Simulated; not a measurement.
# Ba3PbO (model cell, started as antiperovskite): phonon inputs changed

Wanted: the effect of changed and faulty phonon settings on Ba3PbO (model cell, started as antiperovskite).

Program: an electronic-structure code. Level of theory: DFT PBEsol, scalar-relativistic, plane waves, PAW; PAW set soft_1. Results are calculated unless marked as measured.

The structure was built from a prototype and need not be the compound's stable phase.

## 1. The starting structure

Symmetry: Pm-3m, No. 221, cubic system. Conventional cell: a = 5.414 Å, b = 5.414 Å, c = 5.414 Å, α = 90.00°, β = 90.00°, γ = 90.00°. Nearest to Pb lie 12 Ba at 3.83 Å. Nearest to O lie 6 Ba at 2.71 Å. Nearest to Ba lie 2 O at 2.71 Å. Farther neighbours and most contacts between anions are not listed.

## 2. Zone-centre response

The cell comes from relaxations at this level that are not shown. The zone centre comes first: it holds the modes that light can see, as far as symmetry allows. No field response is asked, since the mesh shows no gap.

input.yaml

```yaml
crystal:
  lattice:
    - [5.4139058655, 0.0, 0.0]
    - [0.0, 5.4139058655, 0.0]
    - [0.0, 0.0, 5.4139058655]
  atoms:
    - { symbol: Pb, position: [0.0, 0.0, 0.0] }
    - { symbol: O, position: [0.5, 0.5, 0.5] }
    - { symbol: Ba, position: [0.5, 0.5, 0.0] }
    - { symbol: Ba, position: [0.5, 0.0, 0.5] }
    - { symbol: Ba, position: [0.0, 0.5, 0.5] }
kpoints:
  mp_grid: { grid: [8, 8, 8] }
hamiltonian:
  xc: pbesol
  pseudopotentials: { kind: paw, paw: { folder: soft_1 }, xc_functional: pbe }
scf:
  occupations: { method: methfessel_paxton, width: 0.2 }
output:
  eigenvalues: true
phonons:
  method: dfpt
```

On the command line:

```
$ dft run input.yaml --threads 8 --pin off --max-ram 16384MiB --backend cpu --events-out ev --progress --plain --runs-dir out
```

Numbers of over 12 decimals in the logs are rounded to 6 here.

Output:

```text
zone centre: on kpoints.mp_grid the ground state, and the responses unless they are solved on pairs of k-points, stand on 125 of the mesh's 512 k-points, reduced under 8 symmetry operations, with k and −k counted as one. Each operation leaves every solved displacement unchanged or reverses it
Engine: dft, aarch64-unknown-linux-gnu
Pseudopotentials: kind: paw
Pseudopotential: Pb, paw, valence charge 14, recommended cutoff 420 eV (normal), soft_1/Pb.paw
Pseudopotential: O, paw, valence charge 6, recommended cutoff 420 eV (normal), soft_1/O.paw
Pseudopotential: Ba, paw, valence charge 10, recommended cutoff 420 eV (normal), soft_1/Ba.paw
Functional definition: PBEsol
  exchange = pbesol_x
  correlation = pbesol_c
Crystal: 5 atoms, lattice volume = 158.684 Å³
Basis set: ecut = 420 eV, 3071 PW (Γ), exchange–correlation on 80×80×80 points (8 copies of the dense FFT grid, shifted against one another)
Bands: 30, of which v1, the nominal top of the filled ones, is band 25 counted from 1 (24 counted from 0)
Symmetry: 48 space group operations
k-points: 125 of 512 (irreducible under 8 space group operations)
Non-local potential: Pb, projectors of the file, l = 0: 2, l = 1: 2, l = 2: 2, l = 3: 1
Non-local potential: O, projectors of the file, l = 0: 2, l = 1: 2, l = 2: 1
Non-local potential: Ba, projectors of the file, l = 0: 3, l = 1: 2, l = 2: 2, l = 3: 2
PAW form: soft (Blöchl's): semilocal exchange-correlation on the pseudo side does not see the compensation charge
PAW frozen core: Pb, regenerated for the run's functional, and the local potential with it (the file was generated under x = pbe(κ = 0.804, μ = 0.219515), c = pbe(β = 0.066725))
PAW frozen core: O, regenerated for the run's functional, and the local potential with it (the file was generated under x = pbe(κ = 0.804, μ = 0.219515), c = pbe(β = 0.066725))
PAW frozen core: Ba, regenerated for the run's functional, and the local potential with it (the file was generated under x = pbe(κ = 0.804, μ = 0.219515), c = pbe(β = 0.066725))
PAW one-centre angular grid: Pb, 590 points (default); XC on 64 Gauss nodes
PAW one-centre angular grid: O, 110 points (default); XC on 64 Gauss nodes
PAW one-centre angular grid: Ba, 194 points (default); XC on 64 Gauss nodes
Initial density: superposition of atomic densities (chi_scale 0.1, normalization cell, long waves kept (reshape's long-wave potential 0.00 eV rms))
Initial wavefunctions: pseudopotential atomic-orbital guess
Functional: x = pbesol(κ = 0.804, μ = 0.123457), c = pbesol(β = 0.046)
SCF iter   1: F=—  HF=-29914.603406 eV  |F-HF|=—  |Δ(HF+E_count)|=         —  Δρ=9.55e-2  dr2=1.76e1  ethr=3.10e-3  ⟨swp⟩=10.7  Hψ=45242  notcnv=0
automatic band count: the SCF goes on with 35 bands, as 30 were too few: they end inside the smearing window of the response
preconditioner: auto → Kerker (q_TF=auto, 2.251 Å⁻¹)  [metal: Δε(μ)=0.014 eV  Ē_g=12.243 eV  σ=0.200 eV  W_gap=0.06  n_scr=26 (ndim 8)  ℏωp=19.6 eV  f_vac=0.000  D(μ)=2.37/eV (n_scr^D=18)]
SCF iter   2: F=—  HF=-29911.445719 eV  |F-HF|=—  |Δ(HF+E_count)|=    3.16e0  S|Δr|=    0.00e0  Δρ=2.87e-2  dr2=2.19e0  ethr=3.10e-3  ⟨swp⟩=3.0  Hψ=10302  notcnv=0  defer=423
SCF iter   3: F=—  HF=-29911.003471 eV  |F-HF|=—  |Δ(HF+E_count)|=   4.42e-1  S|Δr|=    0.00e0  Δρ=7.65e-3  dr2=1.56e-1  ethr=3.10e-3  ⟨swp⟩=2.5  Hψ=7922  notcnv=0  defer=426
SCF iter   4: F=—  HF=-29910.978457 eV  |F-HF|=—  |Δ(HF+E_count)|=   2.50e-2  S|Δr|=    0.00e0  Δρ=1.81e-3  dr2=1.16e-2  ethr=3.13e-4  ⟨swp⟩=3.1  Hψ=8615  notcnv=0  defer=396
SCF iter   5: F=—  HF=-29910.976974 eV  |F-HF|=—  |Δ(HF+E_count)|=   1.48e-3  S|Δr|=    0.00e0  Δρ=6.93e-4  dr2=2.97e-3  ethr=2.32e-5  ⟨swp⟩=2.0  Hψ=4707  notcnv=0  defer=396
SCF iter   6: F=—  HF=-29910.976370 eV  |F-HF|=—  |Δ(HF+E_count)|=   6.04e-4  S|Δr|=    0.00e0  Δρ=2.80e-4  dr2=3.54e-4  ethr=5.95e-6  ⟨swp⟩=2.3  Hψ=5406  notcnv=0  defer=396
SCF iter   7: F=—  HF=-29910.976255 eV  |F-HF|=—  |Δ(HF+E_count)|=   1.15e-4  S|Δr|=    0.00e0  Δρ=1.73e-4  dr2=1.02e-4  ethr=7.09e-7  ⟨swp⟩=2.2  Hψ=6311  notcnv=0  defer=396
SCF iter   8: F=—  HF=-29910.976236 eV  |F-HF|=—  |Δ(HF+E_count)|=   1.90e-5  S|Δr|=    0.00e0  Δρ=3.94e-5  dr2=6.99e-6  ethr=2.04e-7  ⟨swp⟩=2.0  Hψ=4336  notcnv=0  defer=396
SCF iter   9: F=—  HF=-29910.976233 eV  |F-HF|=—  |Δ(HF+E_count)|=   2.84e-6  S|Δr|=    0.00e0  Δρ=7.24e-6  dr2=9.96e-8  ethr=1.40e-8  ⟨swp⟩=2.4  Hψ=6202  notcnv=0  defer=396
SCF iter  10: F=—  HF=-29910.976234 eV  |F-HF|=—  |Δ(HF+E_count)|=   7.41e-7  S|Δr|=    0.00e0  Δρ=1.43e-6  dr2=3.98e-9  ethr=1.99e-10  ⟨swp⟩=2.4  Hψ=6270  notcnv=0  defer=396
SCF iter  11: F=—  HF=-29910.976234 eV  |F-HF|=—  |Δ(HF+E_count)|=  3.27e-10  S|Δr|=    0.00e0  Δρ=2.76e-7  dr2=1.42e-10  ethr=7.97e-12  ⟨swp⟩=2.0  Hψ=6594  notcnv=0  defer=396
SCF iter  12: F=-29910.976234 eV  HF=-29910.976234 eV  |F-HF|=1.46e-11  |Δ(HF+E_count)|=    0.00e0  S|Δr|=    0.00e0  Δρ=6.51e-8  dr2=8.39e-12  ethr=1.00e-12  ⟨swp⟩=14.0  Hψ=28754  notcnv=0
SCF 1 converged in 12 iterations: F = -29910.976234 eV  dr2 = 8.39e-12
  greatest PAW one-centre occupation: 0.976 electrons in one spin orbital (limit 2), on the Pb atom at site 0 (counted from 0), in its partial waves of l = 2
DFPT response loops at Γ: preconditioner auto → Kerker (q_TF=auto, 2.251 Å⁻¹) (partly filled bands, converged f_vac=0.000); β = 1.00, the filter's whole step (`scf.mixing.beta` (0.50) is not read by the response loops under this deck's `scf.mixing.preconditioner`; to damp them name `kerker` or `kerker_dos`, under which they read `scf.mixing.beta`, and type it under 1.00, their step now; both keys bind the ground state too); Broyden in place of MSR1
SCF converged after 12 iterations
Stability not checked: this state was not tested for a lower state beside it, because cold or Methfessel-Paxton smearing, or corrected tetrahedra, fill the levels in a way that the test cannot read (fill_not_monotonic; see scf.lower_state_search)
Free energy (F): -29910.976234 eV
Harris-Foulkes:  -29910.976234 eV  (|F-HF|=1.46e-11)
Internal energy: -29910.979893 eV  (E = F + TS)
E sigma→0 (E₀):  -29910.977148 eV
Entropy (-TS):   0.003659 eV (0.732 meV/atom)
Fermi energy:    9.694288 eV
--- Per-component energies (eV) ---
  E_band       = -159.326911
  E_kinetic    = 943.357197
  E_local      = -2420.087399  (includes V_loc(G=0)·N_el)
  E_nonlocal   = 644.473330
  E_hartree    = 868.097994
  E_xc         = -864.361633
  E_vxc        = -613.774840  (∫ρ·V_xc dr)
  E_paw        = -25735.003998  (= ΣΔE_a)
  E_vpaw       = -449.491897  (= ΣTr[D̂ρ^β])
  E_aug_tail   = 0.000730  (compensation charges beyond the density's cutoff)
  E_ewald      = -3348.007885
  E_core_change = 0.551771  (= ΣΔE_core)
  E_smearing   = 0.003659  (= −TS)
  E_closure    = -0.000000  (closes the sum)
  Σ components = -29910.976234   (vs F -29910.976234, Δ=0.00e0)
--- Band table (eV; the first three rows and the last of 125) ---
  k-point 0: bands = [... 21 lower, 6.9752, 9.5493, 9.5493, 9.8095, 9.8095, 9.8095, 10.2744, 10.2744, ... 6 higher]
  k-point 1: bands = [... 21 lower, 6.9589, 9.0813, 9.6490, 9.6490, 9.6915, 9.8514, 10.1856, 10.5093, ... 6 higher]
  k-point 2: bands = [... 21 lower, 6.9232, 8.3007, 9.3909, 9.3909, 9.9650, 10.0944, 10.5273, 11.0429, ... 6 higher]
  k-point 124: bands = [... 21 lower, 5.3059, 9.6438, 9.6438, 9.6438, 10.6956, 10.6956, 10.6956, 11.9375, ... 6 higher]
--- Phonons (Γ-DFPT): 4 representative perturbations + reference, on 125 of 512 k-points (Σ response iterations 12) ---
  k mesh reduced under 8 symmetry operations, with k and −k counted as one. Each operation leaves every solved displacement unchanged or reverses it
  ASR residual: 5.567e-5 → 0.000e0 eV/Å²; symmetrization residual: 6.934e-6 eV/Å²
  ASR residual per site (eV/Å²): 1.63e-5 5.57e-5 6.86e-6 6.86e-6 6.86e-6
  Γ frequencies (cm⁻¹): 0.00 0.00 0.00 41.37 41.37 41.37 53.48 53.48 53.48 107.16 107.16 107.16 155.17 155.17 155.17
  non-analytic LO–TO correction: not included (Born effective charges unavailable; polar crystals: no LO–TO splitting at Γ)
```

Run time: 53 s. Hardware: 8 threads of Arm Neoverse V1, shared host; peak memory 2.6 GiB.

In the SCF lines HF is the Harris–Foulkes energy and dr2 the Hartree energy of the density residual, in eV; the loop may stop once dr2 is under the threshold and the program's other checks hold. Hψ counts applications of the Hamiltonian.

Numbers from this step:

- volume per atom: 31.74 Å³
- gap on the k-mesh: 0 eV
- sum-rule residual before enforcement: 5.57e-5 eV/Å²
- point group: m-3m
- highest optical mode at the zone centre (no LO-TO term): 155.2 cm⁻¹
- lowest optical zone-centre mode: 41.37 cm⁻¹

Patterns of degenerate modes are one choice out of their space. The modes at Γ (shares of kinetic energy by element, %):

```tsv
mode	frequency (cm⁻¹)	symmetry	Pb %	O %	Ba %
1	0.0	acoustic	33	3	65
2	0.0	acoustic	33	3	65
3	0.0	acoustic	33	3	65
4	41.4	T2u	0	0	100
5	41.4	T2u	0	0	100
6	41.4	T2u	0	0	100
7	53.5	T1u	67	0	33
8	53.5	T1u	67	0	33
9	53.5	T1u	67	0	33
10	107.2	T1u	0	1	99
11	107.2	T1u	0	1	99
12	107.2	T1u	0	1	99
13	155.2	T1u	0	96	4
14	155.2	T1u	0	96	4
15	155.2	T1u	0	96	4
```

Displacements in mode 4 (41.4 cm⁻¹), the largest set to 1:
```
Pb1  0.00  0.00  0.00
O2   0.00  0.00  0.00
Ba3  1.00 -0.32  0.00
Ba4 -1.00  0.00  0.60
Ba5  0.00  0.32 -0.60
```

Displacements in mode 14 (155.2 cm⁻¹), the largest set to 1:
```
Pb1 -0.01  0.00  0.00
O2   1.00  0.00  0.00
Ba3 -0.05  0.00  0.00
Ba4 -0.05  0.00  0.00
Ba5  0.00  0.00  0.00
```

Before it was imposed, the acoustic sum rule was missed by 5.6e-5 eV/Å². Small misses are needed for a sound result but don't prove that mesh and cutoff are converged. The lowest optical mode is real, 41.4 cm⁻¹.

## 3. Response at finite wavevector

Stability and thermal properties need the whole zone. Linear response on a 2×2×2 q mesh gives force constants as far as a supercell of that size would.

input.yaml, as its differences from that of step 2:

```diff
@@ -22 +22,8 @@
   method: dfpt
+  qmesh: [2, 2, 2]
+  temperatures: { t_max: 1000, t_step: 50 }
+  qpath:
+    path:
+      - [[0.0, 0.0, 0.0], [0.0, 0.5, 0.0], [0.5, 0.5, 0.0], [0.0, 0.0, 0.0], [0.5, 0.5, 0.5], [0.0, 0.5, 0.0]]
+      - [[0.5, 0.5, 0.5], [0.5, 0.5, 0.0]]
+    npoints: 10
```

Output:

```text
[...]
Crystal: 5 atoms, lattice volume = 158.684 Å³
Basis set: ecut = 420 eV, 3071 PW (Γ), exchange–correlation on 80×80×80 points (8 copies of the dense FFT grid, shifted against one another)
Bands: 30, of which v1, the nominal top of the filled ones, is band 25 counted from 1 (24 counted from 0)
Symmetry: 48 space group operations
k-points: 35 of 512
[...]
SCF iter   1: F=—  HF=-29914.602228 eV  |F-HF|=—  |Δ(HF+E_count)|=         —  Δρ=9.55e-2  dr2=1.76e1  ethr=3.10e-3  ⟨swp⟩=10.7  Hψ=12787  notcnv=0
[...]
SCF iter  12: F=-29910.976234 eV  HF=-29910.976234 eV  |F-HF|=7.28e-12  |Δ(HF+E_count)|=  3.64e-12  S|Δr|=    0.00e0  Δρ=6.37e-8  dr2=7.97e-12  ethr=1.00e-12  ⟨swp⟩=14.0  Hψ=8061  notcnv=0
SCF 1 converged in 12 iterations: F = -29910.976234 eV  dr2 = 7.97e-12
[...]
iter 1 solved again at ethr=2.93e-7 eV; its pass at ethr=3.10e-3 eV (dr2=1.46e-4 eV) is discarded
SCF iter   1: F=—  HF=-29910.976233 eV  |F-HF|=—  |Δ(HF+E_count)|=         —  Δρ=3.56e-7  dr2=2.92e-10  ethr=2.93e-7  ⟨swp⟩=3.8  Hψ=8627  notcnv=0
eigensolver tolerance schedule: the retry pair's looser diagonalisation over-reported the residual by 501818.17 of it (diagonalisation noise at an unbounded share of the residual, at the tolerance the schedule requests for it); recorded, not acted on — ethr = c·dr2/N_el stays at c = 1.0e-1
[...]
SCF iter   2: F=—  HF=-29910.976234 eV  |F-HF|=—  |Δ(HF+E_count)|=   3.53e-7  S|Δr|=    0.00e0  Δρ=1.66e-7  dr2=4.74e-11  ethr=1.00e-12  ⟨swp⟩=4.1  Hψ=2889  notcnv=0
[...]
SCF iter   4: F=-29910.976234 eV  HF=-29910.976234 eV  |F-HF|=7.28e-12  |Δ(HF+E_count)|=    0.00e0  S|Δr|=    0.00e0  Δρ=5.36e-8  dr2=6.34e-12  ethr=1.00e-12  ⟨swp⟩=2.5  Hψ=1953  notcnv=0
SCF 2 converged in 4 iterations: F = -29910.976234 eV  dr2 = 6.34e-12
phonons: the bands overlap, so this run is a metal and interpolates without the dipole-dipole term. If the crystal is really an insulator or semiconductor, its LO-TO splitting is missing
NSCF: frozen V_eff on 35 k-points
[...]
DFPT response loops at q = (0, 0, 0) (fractional): preconditioner auto → Kerker (q_TF=auto, 2.251 Å⁻¹) (partly filled bands, converged f_vac=0.000); β = 1.00, the filter's whole step (`scf.mixing.beta` (0.50) is not read by the response loops under this deck's `scf.mixing.preconditioner`; to damp them name `kerker` or `kerker_dos`, under which they read `scf.mixing.beta`, and type it under 1.00, their step now; both keys bind the ground state too); Broyden in place of MSR1
[...]
SCF converged after 12 iterations
[...]
Free energy (F): -29910.976234 eV
[...]
Internal energy: -29910.979893 eV  (E = F + TS)
E sigma→0 (E₀):  -29910.977148 eV
Entropy (-TS):   0.003659 eV (0.732 meV/atom)
Fermi energy:    9.694288 eV
[...]
--- Band table (eV; the first three rows and the last of 35) ---
  k-point 0: bands = [... 21 lower, 6.9752, 9.5493, 9.5493, 9.8095, 9.8095, 9.8095, 10.2744, 10.2744, ... 6 higher]
  k-point 1: bands = [... 21 lower, 6.9589, 9.0813, 9.6490, 9.6490, 9.6915, 9.8514, 10.1856, 10.5093, ... 6 higher]
  k-point 2: bands = [... 21 lower, 6.9232, 8.3007, 9.3909, 9.3909, 9.9650, 10.0944, 10.5273, 11.0429, ... 6 higher]
  k-point 34: bands = [... 21 lower, 5.3059, 9.6438, 9.6438, 9.6438, 10.6956, 10.6956, 10.6956, 11.9375, ... 6 higher]
--- Phonons (Γ-DFPT): 4 representative perturbations + reference (Σ response iterations 12) ---
  ASR residual: 5.399e-5 → 0.000e0 eV/Å²; symmetrization residual: 7.557e-6 eV/Å²
  ASR residual per site (eV/Å²): 2.02e-5 5.40e-5 7.13e-6 7.13e-6 7.13e-6
[...]
--- Phonons (arbitrary-q DFPT): 4 irreducible q on the 2×2×2 mesh ---
  q = [0.0000, 0.0000, 0.0000] (star 1, of the zone-centre solve; hermiticity 3.82e-6, symmetrization 2.48e-11): -0.00 -0.00 0.00 41.37 41.37 41.37 53.48 53.48 53.48 107.16 107.16 107.16 155.17 155.17 155.17
  q = [0.0000, 0.0000, -0.5000] (star 3, 9 solved perturbations in 975 linear systems a pass and spin channel, the states on 125 of 512 k-point pairs; hermiticity 3.02e-6, symmetrization 3.61e-12): 39.35 39.35 44.96 44.96 56.71 61.42 68.49 68.49 83.21 97.85 97.85 106.29 165.66 165.66 284.24
[...]
sum rule: each row above includes the acoustic sum rule's correction from the zone centre's row sums; it moved no ω² by more than (0.96 cm⁻¹)²
  mesh force constants: q→R imaginary residual 5.30e-18; ASR residual 5.399e-5 → 0.000e0 eV/Å²; symmetrization residual 3.109e-15 eV/Å²
  interpolated dispersion: 62 rows × 15 modes
  density of states and harmonic sums: on the 12×12×12 q-mesh, interpolated from the force constants of a 2×2×2 supercell (no non-analytic term)
  largest difference from the sums on the solved wave vectors: F 2.14e-1 eV, S 2.76e-4 and C_V 6.21e-5 eV/K
  zero-point energy: 0.090686 eV/cell   skipped modes (ω ≤ 0): 12, of them read as no rigid motion or as one in doubt: 9 (2.720e-2 modes/cell left out, lowest -14.06 cm⁻¹)   left out of the sums: 1.93e-3 of the cell's modes: C_V's classical limit lies that fraction below 3 k_B per atom; for a crystal, a wire or a layer, F and S can be off by more, and a phonons.interpolated_qmesh denser along its periods is the remedy for the sampling
```

Run time: 4 min. Hardware: 8 threads; peak memory 2.1 GiB.

This step gave:

```
sum-rule residual before enforcement                    : 5.40e-5 eV/Å²
lowest frequency on the path                            : -14.06 cm⁻¹
highest frequency on the path or at a solved wavevector : 284.2 cm⁻¹
lowest mode on the q mesh (acoustic modes at Γ apart)   : -14.06 cm⁻¹
```

Frequencies (cm⁻¹) solved at each irreducible wavevector; negative means imaginary. Frequencies by wavevector, by row:

```tsv
q in reciprocal lattice units	star	mode 1	mode 2	mode 3	mode 4	mode 13	mode 14	mode 15
0 0 0	1	0	0	0	41.4	155.2	155.2	155.2
0 0 -0.5	3	39.4	39.4	45	45	165.7	165.7	284.2
0 -0.5 -0.5	3	17.5	54.6	55.5	55.5	173	274.1	274.1
-0.5 -0.5 -0.5	1	-14.1	-14.1	-14.1	48.7	281.8	281.8	281.8
```

Symmetry leaves 4 wavevectors to solve. The lowest mode among them, the acoustic zeros apart, lies at q = (-0.5, -0.5, -0.5) and is imaginary, 14.1i cm⁻¹, so the energy falls along it.

[end of part 1 of 2]

[Logs are printed without paths, hosts, clocks, repeated set-up lines and the standing remarks that a program may print on its own settings, such as how far it seeks lower states.]

[Hosts, paths, dates, database ids (printed as entryN), source tags and the programs' standing remarks are cut or masked in the printed files.]
